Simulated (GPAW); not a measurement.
# Br K ELNES/XANES of ZrBrN (Pmmn) from DFT

What does one-electron theory with a core hole give for the Br K edge of ZrBrN (Pmmn)?

Main program and level: GPAW 26.7.0; X-ray absorption from dipole matrix elements to empty bands, plane-wave PAW LDA.

### 1. Set-up

Symmetry: Pmmn, No. 59, orthorhombic system. Conventional cell: a = 3.581 Å, b = 4.116 Å, c = 8.701 Å, α = 90.00°, β = 90.00°, γ = 90.00°. Zr has 4 N at 2.12 Å and 2 Br at 2.85 Å nearest. Nearest to Br lie 2 Zr at 2.85 Å. N has 4 Zr at 2.12 Å nearest. Farther neighbours and most contacts between anions are not listed.

As a file:

```xyz
6
Lattice="3.5810 0.0000 0.0000 0.0000 4.1160 0.0000 0.0000 0.0000 8.7010" Properties=species:S:1:pos:R:3 pbc="T T T"
Zr    1.7905    0.0000    7.8744
Zr    0.0000    2.0580    0.8266
Br    0.0000    0.0000    5.6557
Br    1.7905    2.0580    3.0454
N     0.0000    0.0000    0.3045
N     1.7905    2.0580    8.3965
```

### 2. Ground state of the crystal

The ground state comes first: it tells whether the system has a gap, which decides how the excited electron is treated.

File scf.py:

```python
import numpy as np
from ase import Atoms
from ase.parallel import parprint, paropen
from gpaw import GPAW, PW, FermiDirac, Mixer, MixerDif, setup_paths
from gpaw.test import gen
setup_paths.insert(0, '.')
gen('Br', name='nch1s', xcname='LDA', corehole=(1, 0, 0), write_xml=True)
from gpaw.mpi import world
world.barrier()

atoms = Atoms('Zr2Br2N2',
    cell=[[3.581, 0, 0],
     [0, 4.116, 0],
     [0, 0, 8.701]],
    scaled_positions=[[0.5, 0, 0.905],
     [0, 0.5, 0.095],
     [0, 0, 0.65],
     [0.5, 0.5, 0.35],
     [0, 0, 0.035],
     [0.5, 0.5, 0.965]],
    pbc=True)
atoms.calc = calc = GPAW(legacy_gpaw=True, mode=PW(500), xc='LDA', setups={2: 'nch1s'},
    kpts={'size': (7, 6, 3), 'gamma': True}, occupations=FermiDirac(0.05),
    charge=0, mixer=Mixer(0.1, 5, 50), maxiter=150,
    convergence={'density': 0.0001}, txt='scf.txt')
energy = atoms.get_potential_energy() + calc.get_reference_energy()
ef = calc.get_fermi_level()
out = dict(energy=energy, fermi=ef, forces=atoms.get_forces().tolist())
parprint(f'all-electron energy {energy:.4f} eV, Fermi level {ef:.4f} eV')
ev = np.array([[calc.get_eigenvalues(k, s) for k in range(len(calc.get_ibz_k_points()))] for s in range(calc.get_number_of_spins())])
out['homo'], out['lumo'], out['counts'] = ev[ev < ef].max(), ev[ev > ef].min(), sorted(set((ev < ef).sum((0, 2)).tolist()))
out['filled'] = (ev[:, 0] < ef).sum(1).tolist()
import json
with paropen('out.json', 'w') as f:
    json.dump(out, f)
```

Started as:

```
$ OMP_NUM_THREADS=1 mpirun -n 4 gpaw python scf.py
```

Numbers of over 12 decimals in the logs are rounded to 6 here.

What it wrote:

```text
Input parameters:
  convergence: {density: 0.0001}
  kpts: {gamma: True,
         size: (7, 6, 3)}
  maxiter: 150
  mixer: {backend: pulay,
          beta: 0.1,
          method: separate,
          nmaxold: 5,
          weight: 50}
  mode: {ecut: 500.0,
         name: pw}
  occupations: {fixmagmom: False,
                name: fermi-dirac,
                width: 0.05}
  setups: {2: nch1s}

Initialize ...

[... PAW data sets ...]

Reference energy: -340139.963047  # eV

Spin-paired calculation

[... convergence settings ...]
Symmetries present (total): 4
  [... symmetry matrices ...]

126 k-points: 7 x 6 x 3 Monkhorst-Pack grid + [0.000000,1/12,0.000000]
32 k-points in the irreducible part of the Brillouin zone
       k-points in crystal coordinates                weights
   0:     0.00000000    0.00000000    0.00000000          1/126
   1:     0.00000000    0.00000000    0.33333333          2/126
   2:     0.00000000    0.16666667    0.00000000          2/126
   3:     0.00000000    0.16666667    0.33333333          4/126
   4:     0.00000000    0.33333333    0.00000000          2/126
   5:     0.00000000    0.33333333    0.33333333          4/126
   6:     0.00000000    0.50000000    0.00000000          1/126
   7:     0.00000000    0.50000000    0.33333333          2/126
   8:     0.14285714    0.00000000    0.00000000          2/126
   9:     0.14285714    0.00000000    0.33333333          4/126
          ...
  31:     0.42857143    0.50000000    0.33333333          4/126

Wave functions: Plane wave expansion
  Cutoff energy: 500.000 eV
  Number of coefficients (min, max): 3210, 3281
  Pulay-stress correction: 0.000000 eV/Ang^3 (de/decut=0.000000)
  Using FFTW library
  Wavefunction extrapolation:
    Improved wavefunction reuse through dual PAW basis

Occupation numbers: Fermi-Dirac:
  width: 0.0500  # eV

Eigensolver
   Davidson(niter=2)

Densities:
  Coarse grid: 20*24*45 grid
  Fine grid: 40*48*90 grid
  Total Charge: 0.000000

Density mixing:
  Method: separate
  Backend: pulay
  Linear mixing parameter: 0.1
  old densities: 5
  Width of damping distribution: 1.1
  Damping of long wavelength oscillations: 50

[... Hamiltonian set-up ...]
Number of atoms: 6
Number of atomic orbitals: 42
Number of bands in calculation: 33
Number of valence electrons: 48
Bands to converge: occupied

... initialized

Initializing position-dependent things.

Density initialized from atomic densities
Creating initial wave functions:
  33 bands from LCAO basis set

Positions:
   0 Zr     1.790500    0.000000    7.874405    ( 0.0000,  0.0000,  0.0000)
   1 Zr     0.000000    2.058000    0.826595    ( 0.0000,  0.0000,  0.0000)
   2 Br     0.000000    0.000000    5.655650    ( 0.0000,  0.0000,  0.0000)
   3 Br     1.790500    2.058000    3.045350    ( 0.0000,  0.0000,  0.0000)
   4 N      0.000000    0.000000    0.304535    ( 0.0000,  0.0000,  0.0000)
   5 N      1.790500    2.058000    8.396465    ( 0.0000,  0.0000,  0.0000)

Unit cell:
           periodic     x           y           z      points  spacing
  1. axis:    yes    3.581000    0.000000    0.000000    20     0.1790
  2. axis:    yes    0.000000    4.116000    0.000000    24     0.1715
  3. axis:    yes    0.000000    0.000000    8.701000    45     0.1934

  Lengths:   3.581000   4.116000   8.701000
  Angles:   90.000000  90.000000  90.000000

Effective grid spacing dv^(1/3) = 0.1811

iter:   1   -54.219280
iter:   2   -50.722330   -0.54  -0.94
iter:   3   -48.152096   -0.20  -1.05
iter:   4   -48.322634   -1.36  -1.42
iter:   5   -48.166050   -2.12  -1.40
iter:   6   -48.184583   -0.96  -1.57
iter:   7   -48.008705   -1.77  -1.85
iter:   8   -48.034322   -2.29  -2.35
iter:   9   -48.004583   -2.56  -2.23
iter:  10   -48.004883   -3.27  -3.01
iter:  11   -48.004899c  -4.45  -3.14
iter:  12   -48.004827c  -5.50  -3.23
iter:  13   -48.004748c  -4.52  -3.37
iter:  14   -48.004742c  -6.07  -3.95
iter:  15   -48.004740c  -6.61  -4.06c
iter:  16   -48.004742c  -6.11  -4.14c
iter:  17   -48.004740c  -6.90  -4.27c
iter:  18   -48.004740c  -7.19  -4.59c
iter:  19   -48.004740c  -7.85c -4.76c

Converged after 19 iterations.

Dipole moment: (-0.000000, 0.000000, 0.000006) |e|*Ang

Energy contributions relative to reference atoms: (reference = -340139.963047)

Kinetic:        +26.658535
Potential:      -32.633651
External:        +0.000000
XC:             -42.317836
Entropy (-ST):   -0.000000
Local:           +0.288212
SIC:             +0.000000
--------------------------
Free energy:    -48.004740
Extrapolated:   -48.004740

Showing only first 2 kpts
 Kpt  Band  Eigenvalues  Occupancy
  0    22      3.55619    2.00000
  0    23      3.56930    2.00000
  0    24      5.06694    0.00000
  0    25      7.05705    0.00000

  1    22      3.41955    2.00000
  1    23      3.50802    2.00000
  1    24      5.06700    0.00000
  1    25      7.06974    0.00000

Fermi level: 4.31556

Gap: 1.498 eV
Transition (v -> c):
  (s=0, k=0, n=23, [0.00, 0.00, 0.00]) -> (s=0, k=0, n=24, [0.00, 0.00, 0.00])
No difference between direct/indirect transitions

Forces in eV/Ang:
  0 Zr    0.00000    0.00000   -1.43837
  1 Zr    0.00000    0.00000    1.43844
  2 Br    0.00000    0.00000    1.17209
  3 Br    0.00000    0.00000   -1.17214
  4 N     0.00000    0.00000   -0.31061
  5 N     0.00000    0.00000    0.31056
Scalar-relativistic atomic LDA calculation for Br (Bromine, Z=35)
Core hole in 1s state (1s occupation: 2.0)
600 radial gridpoints.
|------------------------------------------------|
|------------------------------------------------|
[... the atom generator's iteration count ...]

Energy contributions:
-------------------------
Kinetic:    +2656.436810
XC:           -88.730960
Potential:  -5170.018878
-------------------------
Total:      -2602.313029

state      eigenvalue         ekin         rmax
-----------------------------------------------
1s^2.0 :  -488.260261   622.796606        0.028
2s^2.0 :   -63.564349   121.903013        0.160
2p^6.0 :   -56.150402   118.652045        0.127
3s^2.0 :    -8.711896    29.180009        0.485
3p^6.0 :    -6.365813    26.544782        0.481
3d^10.0:    -2.462203    21.474651        0.430
4s^2.0 :    -0.746223     4.366901        1.412
4p^5.0 :    -0.294109     2.803255        1.660
-----------------------------------------------
(units: Bohr and Hartree)

Generating PAW setup
Kinetic energy of the core from tauc = 2668.393520
Cutoffs:
rc(s)=2.100
rc(p)=2.100
rc(d)=2.100
rc(vbar)=1.890
rc(comp)=2.100
rc(nct)=2.100

Kinetic energy of the core states: 2633.686733
Charge: 0.0
Core electrons: 28.0
Valence electrons: 7.0
Pseudo-core charge: 0.342802
Shape function alpha=2.268
Pseudo-electron charge 7.950439
state    eigenvalue         norm
--------------------------------
4s(2) :    -0.746223     1.280310
*s    :     0.253777
4p(5) :    -0.294109     1.009404
*p    :     0.705891
*d    :     0.000000
--------------------------------

Diagonalizing with gridspacing h=0.050

state   all-electron     PAW
-------------------------------
4s:      -0.746223    -0.746605
4p:      -0.294109    -0.294500
*d:                    0.043415
*f:                    0.075014
-------------------------------
all-electron energy -340187.9678 eV, Fermi level 4.3156 eV
```

Wall time 18 s (4 MPI ranks of Arm Neoverse V2, shared host); peak memory 0.23 GiB.

The mesh shows a gap of 1.50 eV, so the hole is first treated in a charged cell, without the excited electron.

### 3. Spectrum without a core hole, Br atom 3

This cheap baseline ignores the attraction of the hole: it shows the absorber's empty states as they are in the ground state. The data set with a hole of occupation 0 only carries the core orbital.

The absorber has 2 Zr at 2.85 Å (bent, 78°, site symmetry mm2).

File xas.py:

```python
import numpy as np
from ase import Atoms
from ase.parallel import parprint, paropen
from gpaw import GPAW, PW, FermiDirac, Mixer, MixerDif, setup_paths
from gpaw.test import gen
setup_paths.insert(0, '.')
gen('Br', name='nch1s', xcname='LDA', corehole=(1, 0, 0), write_xml=True)
from gpaw.mpi import world
world.barrier()

atoms = Atoms('Zr2Br2N2',
    cell=[[3.581, 0, 0],
     [0, 4.116, 0],
     [0, 0, 8.701]],
    scaled_positions=[[0.5, 0, 0.905],
     [0, 0.5, 0.095],
     [0, 0, 0.65],
     [0.5, 0.5, 0.35],
     [0, 0, 0.035],
     [0.5, 0.5, 0.965]],
    pbc=True)
atoms.calc = calc = GPAW(legacy_gpaw=True, mode=PW(500), xc='LDA', setups={2: 'nch1s'},
    kpts={'size': (7, 6, 3), 'gamma': True}, occupations=FermiDirac(0.02),
    charge=0, mixer=Mixer(0.1, 5, 50), maxiter=150,
    convergence={'density': 0.0001}, txt='scf.txt')
energy = atoms.get_potential_energy() + calc.get_reference_energy()
ef = calc.get_fermi_level()
out = dict(energy=energy, fermi=ef, forces=atoms.get_forces().tolist())
parprint(f'all-electron energy {energy:.4f} eV, Fermi level {ef:.4f} eV')
ev = np.array([[calc.get_eigenvalues(k, s) for k in range(len(calc.get_ibz_k_points()))] for s in range(calc.get_number_of_spins())])
out['homo'], out['lumo'], out['counts'] = ev[ev < ef].max(), ev[ev > ef].min(), sorted(set((ev < ef).sum((0, 2)).tolist()))
out['filled'] = (ev[:, 0] < ef).sum(1).tolist()

from ase.units import Ha
from gpaw.xas import dipole_matrix_elements
nb = int(calc.get_number_of_electrons() / 2) + 89
top, nb = nb, nb + 8 + nb // 12
nscf = calc.fixed_density(kpts={'size': (5, 5, 3), 'gamma': True}, nbands=nb,
    convergence={'bands': top, 'eigenstates': 1e-5}, maxiter=60, txt='nscf.txt')
cell = atoms.cell.array
ops = [cell.T @ U.T @ np.linalg.inv(cell.T) for U in nscf.wfs.kd.symmetry.op_scc]
filled = [24]  # bands filled in the ground state, by spin
E = np.arange(-25, 34, 0.1)
fwhm = np.interp(E, [4, 25], [2.52, 3.5])
Y, X, zero, highest = 0, 0, 1e9, 1e9
for spin in range(nscf.get_number_of_spins()):
    wfs = nscf.wfs
    A = dipole_matrix_elements(wfs.setups[2])
    eps = np.zeros((wfs.kd.nibzkpts, nb))
    d = np.zeros((3, A.shape[1], wfs.kd.nibzkpts, nb), complex)
    for kpt in wfs.kpt_u:
        if kpt.s == spin and 2 in kpt.P_ani:
            eps[kpt.k] = kpt.eps_n * Ha
            d[:, :, kpt.k] = (kpt.weight * wfs.nspins / 2) ** 0.5 * np.inner(A, kpt.P_ani[2])
    world.sum(eps)
    world.sum(d)
    T = np.einsum('amkn,bmkn->abkn', d, d.conj()).real
    T = sum(np.einsum('ai,ijkn,bj->abkn', R, T, R) for R in ops) / len(ops)
    empty = np.ones_like(eps, bool) & (np.arange(nb) >= filled[spin])
    zero, highest = min(zero, eps[empty].min()), min(highest, eps[:, top - 1].min())
    lines = [(eps, T, empty)] if spin == 0 else lines + [(eps, T, empty)]
for eps, T, empty in lines:
    f = np.einsum('aakn->akn', T).reshape(3, -1)
    x = eps.ravel() - zero
    w = np.interp(x, E, fwhm) / 2.35482
    g = np.exp(-0.5 * ((E[:, None] - x) / w) ** 2) / (w * (2 * np.pi) ** 0.5)
    Y = Y + (f * empty.ravel()) @ g.T
    X = X + (f * ~empty.ravel()) @ g.T
out.update(E=E.round(2).tolist(), xas=Y.tolist(), xes=X.tolist(), zero=zero, valid=highest - zero, nk=len(eps), nb=nb)
for i in range(0, len(E), 10):
    parprint(f'{E[i]:7.2f}', *(f'{v:10.3e}' for v in Y[:, i]))
import json
with paropen('out.json', 'w') as f:
    json.dump(out, f)
```

Started as:

```
$ OMP_NUM_THREADS=1 mpirun -n 4 gpaw python xas.py
```

What it wrote:

```text
Input parameters:
  convergence: {density: 0.0001}
  kpts: {gamma: True,
         size: (7, 6, 3)}
  maxiter: 150
  mixer: {backend: pulay,
          beta: 0.1,
          method: separate,
          nmaxold: 5,
          weight: 50}
  mode: {ecut: 500.0,
         name: pw}
  occupations: {fixmagmom: False,
                name: fermi-dirac,
                width: 0.02}
  setups: {2: nch1s}

Initialize ...

[...]
*p    :     0.705891
*d    :     0.000000
--------------------------------

Diagonalizing with gridspacing h=0.050

state   all-electron     PAW
-------------------------------
4s:      -0.746223    -0.746605
4p:      -0.294109    -0.294500
*d:                    0.043415
*f:                    0.075014
-------------------------------
all-electron energy -340187.9678 eV, Fermi level 4.4622 eV
[...]
32.00  5.981e-08  6.125e-08  6.954e-08
  33.00  6.026e-08  6.382e-08  6.406e-08
[key lines of the parts left out:]
Converged after 19 iterations.
Dipole moment: (-0.000000, 0.000000, 0.000006) |e|*Ang
Free energy:    -48.004740
Fermi level: 4.46218
```

Run time: 48 s. Hardware: 4 MPI ranks; peak memory 0.32 GiB.

The Br K spectrum, Br atom 3, no core hole (energy from the lowest empty level; intensity scaled to a mean of 1 over the first 20 eV; polarised curves are means over the symmetry-equivalent atoms):

| E (eV) | isotropic | ε ∥ x | ε ∥ y | ε ∥ z |
| --- | --- | --- | --- | --- |
| -2.0 | 0.00 | 0.00 | 0.00 | 0.00 |
| -1.5 | 0.01 | 0.01 | 0.01 | 0.01 |
| -1.0 | 0.03 | 0.04 | 0.03 | 0.02 |
| -0.5 | 0.08 | 0.10 | 0.09 | 0.05 |
| 0.0 | 0.18 | 0.23 | 0.20 | 0.10 |
| 0.5 | 0.34 | 0.44 | 0.37 | 0.20 |
| 1.0 | 0.53 | 0.69 | 0.59 | 0.32 |
| 1.5 | 0.73 | 0.92 | 0.81 | 0.47 |
| 2.0 | 0.88 | 1.05 | 0.95 | 0.64 |
| 2.5 | 0.95 | 1.04 | 0.96 | 0.85 |
| 3.0 | 0.96 | 0.93 | 0.87 | 1.07 |
| 3.5 | 0.93 | 0.79 | 0.72 | 1.27 |
| 4.0 | 0.89 | 0.69 | 0.59 | 1.40 |
| 4.5 | 0.88 | 0.67 | 0.54 | 1.41 |
| 5.0 | 0.89 | 0.73 | 0.57 | 1.37 |
| 5.5 | 0.93 | 0.84 | 0.66 | 1.31 |
| 6.0 | 0.99 | 0.95 | 0.77 | 1.26 |
| 6.5 | 1.06 | 1.06 | 0.88 | 1.24 |
| 7.0 | 1.14 | 1.17 | 0.97 | 1.28 |
| 7.5 | 1.25 | 1.29 | 1.05 | 1.40 |
| 8.0 | 1.39 | 1.44 | 1.14 | 1.58 |
| 8.5 | 1.53 | 1.61 | 1.23 | 1.76 |
| 9.0 | 1.64 | 1.76 | 1.31 | 1.86 |
| 9.5 | 1.67 | 1.84 | 1.36 | 1.82 |
| 10.0 | 1.62 | 1.82 | 1.37 | 1.67 |
| 10.5 | 1.49 | 1.69 | 1.32 | 1.45 |
| 11.0 | 1.31 | 1.49 | 1.22 | 1.22 |
| 11.5 | 1.13 | 1.26 | 1.09 | 1.04 |
| 12.0 | 0.98 | 1.07 | 0.96 | 0.91 |
| 12.5 | 0.87 | 0.94 | 0.85 | 0.83 |
| 13.0 | 0.81 | 0.87 | 0.79 | 0.79 |
| 13.5 | 0.79 | 0.85 | 0.76 | 0.77 |
| 14.0 | 0.79 | 0.85 | 0.77 | 0.75 |
| 14.5 | 0.79 | 0.85 | 0.80 | 0.74 |
| 15.0 | 0.80 | 0.84 | 0.84 | 0.72 |
| 15.5 | 0.79 | 0.80 | 0.89 | 0.70 |
| 16.0 | 0.79 | 0.74 | 0.94 | 0.69 |
| 16.5 | 0.80 | 0.70 | 1.01 | 0.70 |
| 17.0 | 0.83 | 0.67 | 1.08 | 0.73 |
| 17.5 | 0.87 | 0.67 | 1.15 | 0.78 |
| 18.0 | 0.93 | 0.71 | 1.21 | 0.85 |
| 18.5 | 0.99 | 0.80 | 1.25 | 0.94 |
| 19.0 | 1.07 | 0.91 | 1.27 | 1.03 |
| 19.5 | 1.15 | 1.03 | 1.27 | 1.13 |
| 20.0 | 1.22 | 1.16 | 1.27 | 1.22 |
| 20.5 | 1.27 | 1.27 | 1.26 | 1.28 |
| 21.0 | 1.29 | 1.33 | 1.24 | 1.30 |
| 21.5 | 1.28 | 1.35 | 1.23 | 1.27 |
| 22.0 | 1.25 | 1.31 | 1.21 | 1.21 |
| 22.5 | 1.19 | 1.24 | 1.19 | 1.14 |
| 23.0 | 1.13 | 1.15 | 1.16 | 1.07 |
| 23.5 | 1.08 | 1.08 | 1.12 | 1.03 |
| 24.0 | 1.05 | 1.03 | 1.08 | 1.02 |
| 24.5 | 1.05 | 1.03 | 1.04 | 1.06 |
| 25.0 | 1.08 | 1.08 | 1.02 | 1.13 |
| 25.5 | 1.13 | 1.16 | 1.03 | 1.22 |
| 26.0 | 1.20 | 1.26 | 1.05 | 1.30 |
| 26.5 | 1.27 | 1.35 | 1.10 | 1.36 |
| 27.0 | 1.33 | 1.42 | 1.15 | 1.40 |
| 27.5 | 1.36 | 1.45 | 1.20 | 1.42 |
| 28.0 | 1.36 | 1.44 | 1.24 | 1.41 |
| 28.5 | 1.34 | 1.39 | 1.24 | 1.38 |
| 29.0 | 1.28 | 1.30 | 1.22 | 1.33 |
| 29.5 | 1.21 | 1.20 | 1.16 | 1.27 |
| 30.0 | 1.12 | 1.09 | 1.08 | 1.20 |
| 30.5 | 1.04 | 0.98 | 1.00 | 1.13 |
| 31.0 | 0.96 | 0.90 | 0.91 | 1.06 |
| 31.5 | 0.90 | 0.84 | 0.85 | 0.99 |
| 32.0 | 0.86 | 0.81 | 0.82 | 0.94 |

Main maxima below 30 eV (height): 2.8 eV (0.96), 9.4 eV (1.68), 21.2 eV (1.29) and 27.8 eV (1.36). A K edge sees empty p states on the absorber.

The same matrix elements for filled bands give the Br K emission of Br atom 3 (ground-state approximation; energy from the lowest empty level, largest value 1):

| E (eV) | emission |
| --- | --- |
| -24.00 | 0.00 |
| -23.25 | 0.00 |
| -22.50 | 0.00 |
| -21.75 | 0.00 |
| -21.00 | 0.00 |
| -20.25 | 0.00 |
| -19.50 | 0.00 |
| -18.75 | 0.00 |
| -18.00 | 0.00 |
| -17.25 | 0.00 |
| -16.50 | 0.00 |
| -15.75 | 0.00 |
| -15.00 | 0.00 |
| -14.25 | 0.00 |
| -13.50 | 0.00 |
| -12.75 | 0.00 |
| -12.00 | 0.00 |
| -11.25 | 0.00 |
| -10.50 | 0.00 |
| -9.75 | 0.00 |
| -9.00 | 0.00 |
| -8.25 | 0.00 |
| -7.50 | 0.01 |
| -6.75 | 0.04 |
| -6.00 | 0.12 |
| -5.25 | 0.29 |
| -4.50 | 0.54 |
| -3.75 | 0.82 |
| -3.00 | 1.00 |
| -2.25 | 0.90 |
| -1.50 | 0.59 |
| -0.75 | 0.26 |
| 0.00 | 0.08 |
| 0.75 | 0.02 |
| 1.50 | 0.00 |
| 2.25 | 0.00 |
| 3.00 | 0.00 |

Emission maxima: -2.8 eV (1.00).

### 4. Reference energy of the supercell

The photon energy needs a difference of total energies, so the cell and mesh of the coming hole run are first run without a hole.

Changes to scf.py since step 2:

```diff
@@ -10,15 +10,33 @@
 
-atoms = Atoms('Zr2Br2N2',
-    cell=[[3.581, 0, 0],
-     [0, 4.116, 0],
-     [0, 0, 8.701]],
-    scaled_positions=[[0.5, 0, 0.905],
-     [0, 0.5, 0.095],
-     [0, 0, 0.65],
-     [0.5, 0.5, 0.35],
-     [0, 0, 0.035],
-     [0.5, 0.5, 0.965]],
+atoms = Atoms('Zr8Br8N8',
+    cell=[[0, -8.232, 0],
+     [7.162, -4.116, 0],
+     [0, 4.116, 8.701]],
+    scaled_positions=[[0.3275, 0.25, 0.905],
+     [0.8275, 0.25, 0.905],
+     [0.5775, 0.75, 0.905],
+     [0.0775, 0.75, 0.905],
+     [0.7975, 0, 0.095],
+     [0.2975, 0, 0.095],
+     [0.0475, 0.5, 0.095],
+     [0.5475, 0.5, 0.095],
+     [0.325, 0, 0.65],
+     [0.825, 0, 0.65],
+     [0.575, 0.5, 0.65],
+     [0.075, 0.5, 0.65],
+     [0.8, 0.25, 0.35],
+     [0.3, 0.25, 0.35],
+     [0.05, 0.75, 0.35],
+     [0.55, 0.75, 0.35],
+     [0.0175, 0, 0.035],
+     [0.5175, 0, 0.035],
+     [0.2675, 0.5, 0.035],
+     [0.7675, 0.5, 0.035],
+     [0.1075, 0.25, 0.965],
+     [0.6075, 0.25, 0.965],
+     [0.3575, 0.75, 0.965],
+     [0.8575, 0.75, 0.965]],
     pbc=True)
-atoms.calc = calc = GPAW(legacy_gpaw=True, mode=PW(500), xc='LDA', setups={2: 'nch1s'},
-    kpts={'size': (7, 6, 3), 'gamma': True}, occupations=FermiDirac(0.05),
+atoms.calc = calc = GPAW(legacy_gpaw=True, mode=PW(500), xc='LDA', setups={8: 'nch1s'},
+    kpts={'size': (3, 3, 3), 'gamma': True}, occupations=FermiDirac(0.02),
     charge=0, mixer=Mixer(0.1, 5, 50), maxiter=150,
```

Started as:

```
$ OMP_NUM_THREADS=1 mpirun -n 4 gpaw python scf.py
```

What it wrote:

```text
Input parameters:
  convergence: {density: 0.0001}
  kpts: {gamma: True,
         size: (3, 3, 3)}
  maxiter: 150
  mixer: {backend: pulay,
          beta: 0.1,
          method: separate,
          nmaxold: 5,
          weight: 50}
  mode: {ecut: 500.0,
         name: pw}
  occupations: {fixmagmom: False,
                name: fermi-dirac,
                width: 0.02}
  setups: {8: nch1s}

Initialize ...

[...]
warnings.warn(
<dir> UserWarning: Using symmetrized grid: (50,50,50).

  warnings.warn('Using symmetrized grid: ({},{},{}).\n'.format(*N_c))
<dir> UserWarning: Using symmetrized grid: (50,50,50).

  warnings.warn('Using symmetrized grid: ({},{},{}).\n'.format(*N_c))
<dir> UserWarning: Using symmetrized grid: (50,50,50).

  warnings.warn('Using symmetrized grid: ({},{},{}).\n'.format(*N_c))
all-electron energy -1360751.8863 eV, Fermi level 4.6354 eV
[key lines of the parts left out:]
Converged after 20 iterations.
Dipole moment: (-0.000000, 51.007375, -0.000006) |e|*Ang
Free energy:   -192.034089
Fermi level: 4.63539
```

It took 2.6 min on 4 MPI ranks; peak memory 0.61 GiB; 10 min of CPU time.

Reference energy: -1360751.886 eV with the cores included.

(Part 1 of 2 ends here.)

[Banner, clock and machine lines of the logs are left out without a mark of their own.]

[Logs are printed without paths, hosts, clocks, repeated set-up lines and the standing remarks that a program may print on its own settings, such as how far it seeks lower states.]

[Hosts, paths, dates, database ids (printed as entryN), source tags and the programs' standing remarks are cut or masked in the printed files.]

[Lists of maxima count a maximum above −3 eV only where it reaches 4 % of the highest in the window and stands out from its surroundings by 2 % of it (1.5 % where it reaches 55 %); shoulders and weaker maxima are passed over, and of the rest the first, up to two pre-edge ones and the few strongest are named.]
